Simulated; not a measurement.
# Br on Nb(110): change of the work function, part 3 of 4

Aim: the work function of Nb(110) at several coverages of Br (hollow site), and the dipole that each adsorbate carries.

Plane-wave DFT, PBE, built-in PAW.

So far, work function, upper face (eV): step 2 (the clean slab) 4.49; step 3 (37 atoms, coverage 0.111 ML, cell 3x3) 4.32.

**4. The covered slab, k-mesh 6×6×1, coverage 0.25 ML**

System of this step: Br/Nb(110). The cell holds 17 atoms: 16 Nb and 1 Br. Its edges and angles: a = 5.716 Å, b = 5.716 Å, c = 27.404 Å, α = 90.0°, β = 90.0°, γ = 70.5°. Vacuum lies along c.

Another coverage, to see how the dipoles act on each other as their distance changes.

The input, input.yaml:

```yaml
crystal:
  lattice:
    - [4.6669047558, -3.3, 0.0]
    - [4.6669047558, 3.3, 0.0]
    - [0.0, 0.0, 27.4040694639]
  atoms:
    - { symbol: Nb, position: [0.0, 0.0, 0.3284183764] }
    - { symbol: Nb, position: [0.25, 0.25, 0.4135682255] }
    - { symbol: Nb, position: [0.0, 0.0, 0.4997826841] }
    - { symbol: Nb, position: [0.25, 0.25, 0.5819072344] }
    - { symbol: Nb, position: [0.0, 0.5, 0.3284183764] }
    - { symbol: Nb, position: [0.25, 0.75, 0.4135682255] }
    - { symbol: Nb, position: [0.0, 0.5, 0.4997826841] }
    - { symbol: Nb, position: [0.25, 0.75, 0.5819072344] }
    - { symbol: Nb, position: [0.5, 0.0, 0.3284183764] }
    - { symbol: Nb, position: [0.75, 0.25, 0.4135682255] }
    - { symbol: Nb, position: [0.5, 0.0, 0.4997826841] }
    - { symbol: Nb, position: [0.75, 0.25, 0.5819072344] }
    - { symbol: Nb, position: [0.5, 0.5, 0.3284183764] }
    - { symbol: Nb, position: [0.75, 0.75, 0.4135682255] }
    - { symbol: Nb, position: [0.5, 0.5, 0.4997826841] }
    - { symbol: Nb, position: [0.75, 0.75, 0.5819072344] }
    - { symbol: Br, position: [0.42, 0.42, 0.6715816236] }
kpoints:
  mp_grid: { grid: [6, 6, 1] }
hamiltonian:
  xc: pbe
scf:
  occupations: { method: fermi_dirac, width: 0.1 }
  convergence: { dr2_threshold: 1.0e-08 }
efield:
  axis: 3
  dipole_correction: true
  ramp_position: 0.97
  ramp_width: 0.06
relax:
  f_tol: 0.02
  max_steps: 60
  constraints: [{ sites: [0, 1, 4, 5, 8, 9, 12, 13] }]
output:
  dos: { projected: true, e_range: [-8, 4] }
  write_potential: true
  write_density: true
  volumetric_format: npy
  elf: true
```

Command:

```bash
> dft run input.yaml --threads 4 --pin off --max-ram 16384MiB --backend cpu --events-out ev --progress --plain --runs-dir out
```

Numbers of over 12 decimals in the logs are rounded to 6 here.

Output:

```text
[...]
Crystal: 17 atoms, lattice volume = 844.088 Å³
Basis set: ecut = 420 eV, 16523 PW (Γ), exchange–correlation on 80×80×384 points (8 copies of the dense FFT grid, shifted against one another)
Bands: 129, of which v1, the nominal top of the filled ones, is band 108 counted from 1 (107 counted from 0)
Symmetry: 2 space group operations
[...]
k-points: 13 of 36 (time reversal used)
[...]
SCF iter   1: F=—  HF=-75614.943257 eV  |F-HF|=—  |Δ(HF+E_count)|=         —  Δρ=1.07e-2  dr2=2.09e1  ethr=1.77e-3  p=-0.009 e·Å  D=-1.85e-3 V/Å  ΔV_dip=0.05 eV  dr2_dipole=2.86e0  V_vac-E_F(+/−)=4.81/4.76 eV  ⟨swp⟩=9.3  Hψ=8289  notcnv=0  defer=1
[...]
SCF iter  10: F=-75614.404716 eV  HF=-75614.404716 eV  |F-HF|=7.63e-9  |Δ(HF+E_count)|=   1.82e-8  Δρ=2.83e-7  dr2=9.69e-10  ethr=4.65e-12  p=-0.033 e·Å  D=-7.10e-3 V/Å  ΔV_dip=0.19 eV  dr2_dipole=1.20e-11  V_vac-E_F(+/−)=4.72/4.53 eV  ⟨swp⟩=12.6  Hψ=12541  notcnv=0
SCF 1 converged in 10 iterations: F = -75614.404716 eV  dr2 = 9.69e-10
[...]
relax step   1: F+E_penalty+E_count = -75614.40471642 eV  Δ(F+E_penalty+E_count) = +0.000e0 eV  max|allowed force component| = 1.427e0 eV/Å  Δτ_max = 0.0000 Å  (10 SCF iters, accepted)
[...]
SCF iter   9: F=-75614.773103 eV  HF=-75614.773103 eV  |F-HF|=1.29e-8  |Δ(HF+E_count)|=   1.67e-7  Δρ=7.06e-7  dr2=9.56e-9  ethr=4.65e-12  p=0.031 e·Å  D=6.55e-3 V/Å  ΔV_dip=-0.18 eV  dr2_dipole=3.47e-10  V_vac-E_F(+/−)=4.34/4.52 eV  ⟨swp⟩=9.0  Hψ=14023  notcnv=0
SCF 2 converged in 9 iterations: F = -75614.773103 eV  dr2 = 9.56e-9
[...]
relax step   2: F+E_penalty+E_count = -75614.77310274 eV  Δ(F+E_penalty+E_count) = -3.684e-1 eV  max|allowed force component| = 7.865e-1 eV/Å  Δτ_max = 0.1948 Å  (9 SCF iters, accepted)
SCF iter   1: F=—  HF=-75614.884743 eV  |F-HF|=—  |Δ(HF+E_count)|=         —  Δρ=2.92e-3  dr2=1.59e-1  ethr=1.94e-3  p=0.031 e·Å  D=6.55e-3 V/Å  ΔV_dip=-0.18 eV  dr2_dipole=1.09e-5  V_vac-E_F(+/−)=4.34/4.52 eV  ⟨swp⟩=5.0  Hψ=3997  notcnv=0
[...]
SCF iter   9: F=-75614.858180 eV  HF=-75614.858180 eV  |F-HF|=1.08e-8  |Δ(HF+E_count)|=   2.38e-8  Δρ=3.59e-7  dr2=2.02e-9  ethr=4.65e-12  p=0.067 e·Å  D=1.44e-2 V/Å  ΔV_dip=-0.39 eV  dr2_dipole=1.70e-10  V_vac-E_F(+/−)=4.13/4.52 eV  ⟨swp⟩=10.8  Hψ=12402  notcnv=0
SCF 3 converged in 9 iterations: F = -75614.858180 eV  dr2 = 2.02e-9
relax step   3: F+E_penalty+E_count = -75614.85818013 eV  Δ(F+E_penalty+E_count) = -8.508e-2 eV  max|allowed force component| = 2.227e-1 eV/Å  Δτ_max = 0.1949 Å  (9 SCF iters, accepted)
[...]
relax step   4: F+E_penalty+E_count = -75614.88109334 eV  Δ(F+E_penalty+E_count) = -2.291e-2 eV  max|allowed force component| = 2.118e-1 eV/Å  Δτ_max = 0.1924 Å  (9 SCF iters, accepted)
[...]
relax step   5: F+E_penalty+E_count = -75614.89456422 eV  Δ(F+E_penalty+E_count) = -1.347e-2 eV  max|allowed force component| = 9.878e-2 eV/Å  Δτ_max = 0.0349 Å  (8 SCF iters, accepted)
[...]
relax step   6: F+E_penalty+E_count = -75614.89785840 eV  Δ(F+E_penalty+E_count) = -3.294e-3 eV  max|allowed force component| = 1.641e-2 eV/Å  Δτ_max = 0.0539 Å  (8 SCF iters, accepted)
SCF iter   1: F=—  HF=-75614.898205 eV  |F-HF|=—  |Δ(HF+E_count)|=         —  Δρ=2.64e-4  dr2=2.00e-3  ethr=1.49e-5  p=0.067 e·Å  D=1.43e-2 V/Å  ΔV_dip=-0.39 eV  dr2_dipole=1.70e-4  V_vac-E_F(+/−)=4.13/4.53 eV  ⟨swp⟩=2.6  Hψ=2711  notcnv=0
[...]
SCF iter   7: F=-75614.898069 eV  HF=-75614.898069 eV  |F-HF|=5.40e-9  |Δ(HF+E_count)|=   1.76e-8  Δρ=2.87e-7  dr2=1.34e-9  ethr=4.65e-12  p=0.067 e·Å  D=1.43e-2 V/Å  ΔV_dip=-0.39 eV  dr2_dipole=1.97e-10  V_vac-E_F(+/−)=4.13/4.53 eV  ⟨swp⟩=11.3  Hψ=12692  notcnv=0
SCF 7 converged in 7 iterations: F = -75614.898069 eV  dr2 = 1.34e-9
relax step   7: F+E_penalty+E_count = -75614.89806904 eV  Δ(F+E_penalty+E_count) = -2.106e-4 eV  max|allowed force component| = 9.228e-3 eV/Å  Δτ_max = 0.0213 Å  (7 SCF iters, accepted)
[...]
SCF converged after 7 iterations
Free energy (F): -75614.898069 eV
[...]
Internal energy: -75614.227342 eV  (E = F + TS)
E sigma→0 (E₀):  -75614.562706 eV
Entropy (-TS):   -0.670727 eV (-39.455 meV/atom)
Fermi energy:    3.704258 eV
Dipole field:    D = 0.014294 V/Å  (p = 0.066676 e·Å, saw-weighted, corrected)
Work function:   Φ+ = 4.1336 eV   Φ− = 4.5253 eV
[...]
--- Forces (eV/Å), atoms counted from 1 ---
  atom   1  Nb     0.00267197    -0.00000000     0.29354113
  atom   2  Nb     0.00400655     0.00000000    -0.22888476
  atom   3  Nb     0.00444448    -0.00000000     0.00922751
  atom   4  Nb     0.00761564     0.00000000    -0.00475267
  atom   5  Nb     0.00497693     0.00102174     0.28693076
  atom   6  Nb     0.00159824    -0.08808126    -0.39382611
  atom   7  Nb    -0.00133846    -0.00509159     0.00539283
  atom   8  Nb    -0.00045355    -0.00146781    -0.00508379
  atom   9  Nb     0.00497693    -0.00102174     0.28693076
  atom  10  Nb     0.00159824     0.08808126    -0.39382611
  atom  11  Nb    -0.00133846     0.00509159     0.00539283
  atom  12  Nb    -0.00045355     0.00146781    -0.00508379
  atom  13  Nb    -0.00237747    -0.00000000     0.39141289
  atom  14  Nb    -0.01834402     0.00000000    -0.25461121
  atom  15  Nb    -0.00390649     0.00000000     0.00017500
  atom  16  Nb    -0.00427678    -0.00000000     0.00084602
  atom  17  Br     0.00060481    -0.00000000     0.00621770
  max |Σ_I F_I| component: 5.01e-6 eV/Å
--- Band table (eV; the first three rows and the last of 13) ---
  k-point 0: bands = [... 104 lower, 3.8777, 3.9140, 3.9982, 4.0981, 4.3726, 4.4601, 5.1892, 5.2777, ... 17 higher]
  k-point 1: bands = [... 104 lower, 3.7018, 3.7526, 3.9048, 3.9650, 4.2067, 4.4660, 4.7147, 4.8433, ... 17 higher]
  k-point 2: bands = [... 104 lower, 3.4245, 3.4372, 3.5020, 3.6012, 3.8629, 4.0240, 4.0587, 4.0800, ... 17 higher]
  k-point 12: bands = [... 104 lower, 3.6223, 3.6787, 3.7544, 3.8568, 3.8578, 3.8717, 3.8814, 3.9315, ... 17 higher]
--- Relaxed structure (7 steps of the walk, 7 accepted, 0 SCFs on fresh bases) ---
  F+E_penalty+E_count = -75614.89806904 eV   max|allowed force component| = 9.228e-3 eV/Å
  atoms:
    - { symbol: Nb, position: [0.0, 0.0, 0.3284183764] }
    - { symbol: Nb, position: [0.250000, 0.250000, 0.413568] }
    - { symbol: Nb, position: [0.000128856, 0.000128856, 0.497249] }
    - { symbol: Nb, position: [0.243515, 0.243515, 0.582884] }
    - { symbol: Nb, position: [2.7755575615628914e-17, 0.500000, 0.3284183764] }
    - { symbol: Nb, position: [0.25, 0.750000, 0.413568] }
    - { symbol: Nb, position: [-0.000431267, 0.500362, 0.499838] }
    - { symbol: Nb, position: [0.235952, 0.765445, 0.583739] }
    - { symbol: Nb, position: [0.500000, 2.7755575615628914e-17, 0.3284183764] }
    - { symbol: Nb, position: [0.750000, 0.25, 0.413568] }
    - { symbol: Nb, position: [0.500362, -0.000431267, 0.499838] }
    - { symbol: Nb, position: [0.765445, 0.235952, 0.583739] }
    - { symbol: Nb, position: [0.500000, 0.500000, 0.3284183764] }
    - { symbol: Nb, position: [0.750000, 0.750000, 0.413568] }
    - { symbol: Nb, position: [0.499740, 0.499740, 0.500912] }
    - { symbol: Nb, position: [0.754999, 0.754999, 0.580882] }
    - { symbol: Br, position: [0.465025, 0.465025, 0.657491] }
```

Elapsed: 5.2 min, on 4 threads of Arm Neoverse V1, shared host; peak memory 3 GiB.

Step by step:

| step | energy less that of the first step (eV) | largest force component (eV/Å) |
| --- | --- | --- |
| 1 | 0.0000 | 1.4267 |
| 2 | -0.3684 | 0.7865 |
| 3 | -0.4535 | 0.2227 |
| 4 | -0.4764 | 0.2118 |
| 5 | -0.4898 | 0.0988 |
| 6 | -0.4931 | 0.0164 |
| 7 | -0.4934 | 0.0092 |

The run keeps the 2 symmetry operations that it works with, so distortions that break them were not tested.

The atoms that moved most (Å):

| atom | dx | dy | dz | length |
| --- | --- | --- | --- | --- |
| Br17 | 0.420 | 0.000 | -0.386 | 0.571 |
| Nb8 | 0.007 | 0.097 | 0.050 | 0.110 |
| Nb12 | 0.007 | -0.097 | 0.050 | 0.110 |
| Nb3 | 0.001 | 0.000 | -0.069 | 0.069 |
| Nb4 | -0.061 | 0.000 | 0.027 | 0.066 |
| Nb16 | 0.047 | 0.000 | -0.028 | 0.054 |
| Nb15 | -0.002 | 0.000 | 0.031 | 0.031 |

Final coordinates:

```xyz
17
Lattice="4.6669 -3.3000 0.0000 4.6669 3.3000 0.0000 0.0000 0.0000 27.4041" Properties=species:S:1:pos:R:3
Nb    0.0000    0.0000    9.0000
Nb    2.3335    0.0000   11.3335
Nb    0.0012    0.0000   13.6266
Nb    2.2729    0.0000   15.9734
Nb    2.3335    1.6500    9.0000
Nb    4.6669    1.6500   11.3335
Nb    2.3331    1.6526   13.6976
Nb    4.6734    1.7473   15.9968
Nb    2.3335   -1.6500    9.0000
Nb    4.6669   -1.6500   11.3335
Nb    2.3331   -1.6526   13.6976
Nb    4.6734   -1.7473   15.9968
Nb    4.6669    0.0000    9.0000
Nb    7.0004    0.0000   11.3335
Nb    4.6645    0.0000   13.7270
Nb    7.0470    0.0000   15.9185
Br    4.3405    0.0000   18.0179
```

Numbers from this step:

| Item | Value |
| --- | --- |
| energy at zero smearing | -75614.5627 eV |
| work function, upper face | 4.134 eV |
| work function, lower face | 4.525 eV |
| dipole along the normal | 0.06668 e·Å |
| step between the vacuum levels | -0.3917 eV |

The density of states has structure finer than the step of the table below, so its rows give means over 0.2 eV, whole bins alone (the curve runs from -8 to 1.5 eV). Peaks (eV: height): -1.59: 35.2, -1.38: 46.1, -1.17: 30.4, -1.05: 28.0, -0.45: 32.3, -0.36: 32.3, -0.21: 29.7.

Table of density of states by energy, zero at the Fermi level; means over each step:

| energy (eV) | density of states (states/eV a cell) |
| --- | --- |
| -6.0 | 0 |
| -5.8 | 0.656 |
| -5.6 | 2.34 |
| -5.4 | 6.71 |
| -5.2 | 2.48 |
| -5.0 | 11.1 |
| -4.8 | 10.6 |
| -4.6 | 1.46 |
| -4.4 | 1.41 |
| -4.2 | 2.69 |
| -4.0 | 2.62 |
| -3.8 | 3.48 |
| -3.6 | 4.05 |
| -3.4 | 13.3 |
| -3.2 | 17.8 |
| -3.0 | 16.2 |
| -2.8 | 19.9 |
| -2.6 | 23.6 |
| -2.4 | 24.2 |
| -2.2 | 17.1 |
| -2.0 | 14.7 |
| -1.8 | 11.3 |
| -1.6 | 24.9 |
| -1.4 | 32.3 |
| -1.2 | 26.6 |
| -1.0 | 23.6 |
| -0.8 | 19.6 |
| -0.6 | 27.2 |
| -0.4 | 29.2 |
| -0.2 | 23.5 |
| 0.0 | 20.8 |
| 0.2 | 19.3 |
| 0.4 | 11.6 |
| 0.6 | 11.7 |
| 0.8 | 12.5 |
| 1.0 | 12.5 |
| 1.2 | 14.8 |
| 1.4 | 14.2 |

Projected DOS per atom over height of the atomic layer and energy from the Fermi level. Layers: Nb4 Nb4 Nb4 Nb4 Br from below.

Values in states/eV, 22 rows by 5 columns, each cell a mean:
```
1.1 0.6 0.6 1.0 0.2
0.9 0.5 0.5 0.9 0.1
1.1 0.5 0.5 0.9 0.1
1.5 1.1 1.1 1.4 0.1
2.3 1.4 1.4 1.6 0.1
1.6 1.2 1.2 1.5 0.2
1.9 2.0 1.8 1.7 0.2
0.9 1.1 1.2 1.0 0.1
1.1 1.0 1.1 1.2 0.3
1.4 1.5 1.5 1.4 0.3
0.8 1.4 1.3 0.7 0.2
0.5 0.7 0.8 0.4 0.1
0.2 0.2 0.2 0.1 0.1
0.1 0.2 0.1 0.1 0.1
0.0 0.1 0.1 0.3 4.7
0.0 0.1 0.1 0.3 4.3
0.0 0.0 0.1 0.2 1.3
0.0 0.0 0.0 0.0 0.0
0.0 0.0 0.0 0.0 0.0
0.0 0.0 0.0 0.0 0.0
0.0 0.0 0.0 0.0 0.0
0.0 0.0 0.0 0.0 0.0
```
Columns: height of the atomic layer (Å) from 9 to 18.0 (not evenly spaced); rows upwards: energy from the Fermi level (eV) from -7.96 to 1.45.

Electrostatic potential energy in the ca plane at fractional y = 0.465, with atoms of Nb and Br within 0.2 Å of it. With pseudopotentials it is smooth inside the atoms' cores, unlike the true potential.

Ten even steps from '0' (-67 eV) to '9' (8 eV), each cell a mean:
```
01589999998510158999999999999999999999999999
45799999999754579999999999999999999999999999
88999999999988899999999999999999999999999999
89999988999999999998899999999999999999999999
77899988999877789998899999999999999999999999
24789988998742368999999876799999999999999999
00589999998400048999998620279999999999999999
00489999998400048999998300059999999999999999
13689999998632368999998400059999999999999999
67899999999876789999999743489999999999999999
89999989999998999999999988899999999999999999
88999988999988899998899999999999999999999999
56899988999865689998899999999999999999999999
02589999998510258999999999999999999999999999
00489999998400048999999999999999999999999999
```
Columns run along c (16.0 Å, from fractional 0.33 to 0.91 of the cell; values clipped at the 3rd and 97th percentile), rows up along a (5.7 Å). Atoms in or near the plane, at fractional coordinates: Nb at (0.50, 0.00), Nb at (0.50, 0.50), Br at (0.66, 0.47).

Valence density in the ca plane at fractional y = 0.465, with atoms of Nb and Br within 0.2 Å of it. It is the smooth field of the valence electrons, not physical close to the nuclei.

Ten steps, logarithmic in the rise over the least value, from '0' (0.0 e/Å³) to '9' (5.0 e/Å³), each cell a mean:
```
99743333334799974333322110000000000000000000
77543333333577753333332110000000000000000000
54333344333345433333332110000000000000000000
44333444433344433344432222110000000000000000
65433444433455543344333334321000000000000000
88643444334688864333334556542100000000000000
99743333334799974333334666664200000000000000
99743333334799984333335654664200000000000000
98643333334689864333335665664200000000000000
65433333333456543333334566653100000000000000
44333344333344433333333455432100000000000000
44333444433344433344432232211000000000000000
76543444433567654344432211100000000000000000
99743333334799974333332110000000000000000000
99753333335899984333322110000000000000000000
```
Columns run along c (16.0 Å, from fractional 0.33 to 0.91 of the cell), rows up along a (5.7 Å). Atoms in or near the plane, at fractional coordinates: Nb at (0.50, 0.00), Nb at (0.50, 0.50), Br at (0.66, 0.47).

ELF in the ca plane at fractional y = 0.465, with atoms of Nb and Br within 0.2 Å of it. It is the smooth field of the valence electrons, not physical close to the nuclei.

Values, 8 rows by 16 columns, each cell a mean:
```
0.57 0.37 0.41 0.34 0.55 0.45 0.38 0.43 0.39 0.07 0.00 0.00 0.00 0.00 0.00 0.00
0.30 0.38 0.27 0.41 0.29 0.29 0.37 0.29 0.21 0.17 0.08 0.01 0.00 0.00 0.00 0.00
0.39 0.32 0.22 0.32 0.36 0.34 0.33 0.19 0.46 0.73 0.45 0.07 0.00 0.00 0.00 0.00
0.62 0.34 0.28 0.30 0.62 0.58 0.33 0.23 0.67 0.57 0.73 0.16 0.01 0.00 0.00 0.00
0.57 0.37 0.41 0.36 0.54 0.47 0.37 0.30 0.63 0.39 0.76 0.18 0.01 0.00 0.00 0.00
0.29 0.38 0.27 0.41 0.28 0.29 0.36 0.22 0.59 0.81 0.56 0.09 0.00 0.00 0.00 0.00
0.39 0.33 0.22 0.32 0.37 0.33 0.30 0.23 0.21 0.29 0.15 0.02 0.00 0.00 0.00 0.00
0.62 0.35 0.28 0.30 0.62 0.56 0.32 0.29 0.29 0.06 0.01 0.00 0.00 0.00 0.00 0.00
```
Columns run along c (16.0 Å, from fractional 0.33 to 0.91 of the cell), rows up along a (5.7 Å). Atoms in or near the plane, at fractional coordinates: Nb at (0.50, 0.00), Nb at (0.50, 0.50), Br at (0.66, 0.47).

The relaxation took 7 steps and lowered the energy by 0.49 eV; the largest force on the free atoms ends at 0.0092 eV/Å.

By hand: a sheet of dipoles makes a step −p/(ε₀A) in the electron's potential. With e/ε₀ = 180.95 V·Å, p = 0.06668 e·Å and A = 30.80 Å², that is −180.95 × (0.06668) / 30.80 = -0.392 eV, and the two vacuum levels of the run differ by -0.392 eV.

The covered face has 4.13 eV, -0.36 eV against the clean one; the bare back face has moved by -0.00 eV, a measure of how thin the slab is.

**5. The covered slab, k-mesh 6×6×1, coverage 0.5 ML**

System of this step: Br/Nb(110). The cell holds 18 atoms: 16 Nb and 2 Br. Its edges and angles: a = 5.716 Å, b = 5.716 Å, c = 27.404 Å, α = 90.0°, β = 90.0°, γ = 70.5°. Vacuum lies along c.

Another coverage, to see how the dipoles act on each other as their distance changes.

Edit input.yaml of step 4 so:

```diff
@@ -23,2 +23,3 @@
     - { symbol: Br, position: [0.42, 0.42, 0.6715816236] }
+    - { symbol: Br, position: [0.92, 0.42, 0.6715816236] }
 kpoints:
```

Output:

```text
[...]
Crystal: 18 atoms, lattice volume = 844.088 Å³
Basis set: ecut = 420 eV, 16523 PW (Γ), exchange–correlation on 80×80×384 points (8 copies of the dense FFT grid, shifted against one another)
Bands: 134, of which v1, the nominal top of the filled ones, is band 111 counted from 1 (110 counted from 0)
Symmetry: 2 space group operations
[...]
- { symbol: Nb, position: [0.500000, 0.500000, 0.3284183764] }
    - { symbol: Nb, position: [0.750000, 0.750000, 0.413568] }
    - { symbol: Nb, position: [0.501140, 0.499829, 0.500741] }
    - { symbol: Nb, position: [0.750152, 0.764530, 0.582953] }
    - { symbol: Br, position: [0.434123, 0.447287, 0.656972] }
    - { symbol: Br, position: [0.934123, 0.447287, 0.656972] }
[key lines of the parts left out:]
SCF converged after 7 iterations
Free energy (F): -78399.153800 eV
Fermi energy:    4.069303 eV
Dipole field:    D = 0.020415 V/Å  (p = 0.095228 e·Å, saw-weighted, corrected)
Work function:   Φ+ = 3.9691 eV   Φ− = 4.5285 eV
```

Run time: 7.4 min. Hardware: 4 threads; peak memory 3.6 GiB.

[end of part 3 of 4]

[Logs are printed without paths, hosts, clocks, repeated set-up lines and the standing remarks that a program may print on its own settings, such as how far it seeks lower states.]

[Hosts, paths, dates, database ids (printed as entryN), source tags and the programs' standing remarks are cut or masked in the printed files.]

[Maps of the electrostatic potential energy from the program leave out the sawtooth potential of an applied field or a dipole correction, so their vacuum need not be flat; planar profiles and work functions include it.]

[The density of states shown here was stored with 400 of the rows of the run's finer table, so its peaks can read low, often by over a quarter, or be missed, and its means over a window can be off by a tenth or more.]
